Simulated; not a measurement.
# Squeezing and shearing random diamond-structure alloy of Si and Ge (64 atoms): runs compared

Aim: relax random diamond-structure alloy of Si and Ge (64 atoms), then change its volume and shape to read moduli from the stress.

Computed with an electronic-structure code: Kohn-Sham DFT, PBE, PAW (set soft_2), plane waves.

## Step 1: The cell as built

The cell holds 64 atoms: 33 Si and 31 Ge. Cell: a = 11.082 Å, b = 11.082 Å, c = 11.082 Å, α = 90.0°, β = 90.0°, γ = 90.0°. It derives from Si (diamond-structure) and Ge, repeated 2×2×2. Diamond-structure Si, 2 x 2 x 2 conventional cells, 31 of 64 Si sites given to Ge at random (x = 0.484), lattice by Vegard's rule (a = 5.541 Å); minimised with a classical potential.

What the set-up can't give: The Brillouin zone is sampled at Γ only.

## Step 2: The reference run

The reference is a single point at the end of the relaxation.

Every strained cell starts from the geometry of this run, and its atoms are relaxed with the cell held.

Its input, with most atom lines left out:

```yaml
crystal:
  lattice:
    - [11.20712, -0.00027, 0.00106]
    - [-0.00027, 11.21335, 0.00309]
    - [0.00106, 0.00309, 11.2148]
  atoms:
    - { symbol: Si, position: [0.99929, 0.00075, 0.00152] }
    - { symbol: Si, position: [0.12402, 0.12456, 0.12494] }
    - { symbol: Si, position: [0.00075, 0.24618, 0.24704] }
    - { symbol: Ge, position: [0.12504, 0.36783, 0.37431] }
    - { symbol: Si, position: [0.24838, 0.0029, 0.25065] }
    - { symbol: Si, position: [0.37239, 0.12241, 0.37681] }
    - { symbol: Si, position: [0.24783, 0.25029, 0.00277] }
    [... atom lines 8 to 64 left out ...]
kpoints:
  mp_grid: { grid: [1, 1, 1] }
hamiltonian:
  xc: pbe
scf:
  occupations: { method: fermi_dirac, width: 0.025 }
output:
  forces: true
  stress: true
  populations: true
  dos:
    method: { smearing: { sigma: 0.15 } }
    de: 0.1
    projected: { site_lists: { Ge: [Ge], Si: [Si] } }
  eigenvalues: true
  write_density: true
  write_potential: true
  volumetric_format: npy
```

* free energy per atom: -2408.0865 eV/atom
* r.m.s. force component: 0.00065 eV/Å
* pressure: 0.006413 GPa

Filled and empty levels are parted by 0.387 eV at Γ alone; the mesh holds the band edges only if they fold onto it, so the gap at this level can be narrower or closed, while semilocal functionals tend to narrow gaps against experiment.

## Step 3: The runs

Each row is one run, on 4 threads of Arm Neoverse V1, shared host. The free energy is the program's total, comparable only between runs with the same functional, potentials and atoms.

```
                                 run  atoms    outcome  ionic steps, all passes  free energy (eV)  time  host memory (GiB)
           Single point at the start     64  converged                        -       -154117.085  11 s                1.6
              Cell and atoms relaxed     64  converged                        5       -154117.534  54 s                1.6
Single point at the relaxed geometry     64  converged                        -       -154117.534  20 s                1.6
                         Volume -3 %     64  converged                        2       -154117.211  25 s                1.6
                         Volume +3 %     64  converged                        2       -154117.248  26 s                1.7
                         Volume -6 %     64  converged                        2       -154116.170  25 s                1.5
                         Volume +6 %     64  converged                        2       -154116.445  26 s                1.7
                        Volume -10 %     64  converged                        2       -154113.453  28 s                1.5
            Stretched by 1 % along x     64  converged                        2       -154117.477  28 s                1.7
           Compressed by 1 % along x     64  converged                        2       -154117.475  25 s                1.6
                Sheared by 2 % in xy     64  converged                        2       -154117.411  29 s                1.6
```

In some runs the program notes that the SCF threshold is loose for the stress.

## Step 4: Pressure against volume

Atoms are relaxed at each volume, in the scaled cell.

```
volume change (%)  volume (Å³/atom)  energy change (meV/atom)  pressure (GPa)  largest move on relaxing (Å)  bonds  gap (eV)
              -10            19.819                     63.78           10.19                          0.01    128               0.312
               -6            20.700                     21.32            5.46                          0.00    128               0.378
               -3            21.361                      5.04            2.51                          0.00    128               0.400
               +0            22.021                      0.00            0.01                             -    128               0.387
               +3            22.682                      4.48           -2.12                          0.00    128               0.340
               +6            23.342                     17.03           -3.91                          0.00    128               0.273
```

## Step 5: Uniaxial strain and shear

Stress (GPa, compression positive) less that of the relaxed cell, atoms relaxed:

```
                   strain      xx      yy      zz      xy  energy change (meV/atom)
 stretched by 1 % along x  -1.308  -0.466  -0.465   0.000                      0.90
compressed by 1 % along x   1.324   0.509   0.509   0.000                      0.92
     sheared by 2 % in xy   0.018   0.018   0.004  -1.409                      1.92
```

## Step 6: Outcome

The bulk modulus, from the slope of pressure against ln V over the three points nearest the relaxed volume, is 77.1 GPa; a quadratic over all points gives a pressure derivative of about 4.7. The gap goes from 0.312 eV at the smallest volume to 0.273 eV at the largest, not monotonically (lowest 0.273, highest 0.400 eV), on the run's k-points. In the Cartesian axes of the cell, finite differences give C11 = 132, C12 = 48.7, C13 = 48.7 and C66 = 70.4 GPa (the shear of 2 % is the engineering strain, εxy = 0.01). The mean of C11, C12 and C13, which equals the bulk modulus in a cubic or isotropic solid, is 76.4 GPa: it agrees with the bulk modulus within 10 %.

**Limits.** Strains are finite and relaxations stop at the force tolerance of the input, which can leave moduli too stiff; they are those of a static cell at zero temperature. Volumes are changed with the cell's shape held, so in an anisotropic solid the modulus lies over the one under free hydrostatic load. The program notes that the SCF threshold of the relaxations is loose for the stress. The host structure and its lattice constant were typed by rule, without a check against the phase diagram.

The DFT runs together took 5 min of wall time.

[Logs are printed without paths, hosts, clocks, repeated set-up lines and the standing remarks that a program may print on its own settings, such as how far it seeks lower states.]

[Hosts, paths, dates, database ids (printed as entryN), source tags and the programs' standing remarks are cut or masked in the printed files.]
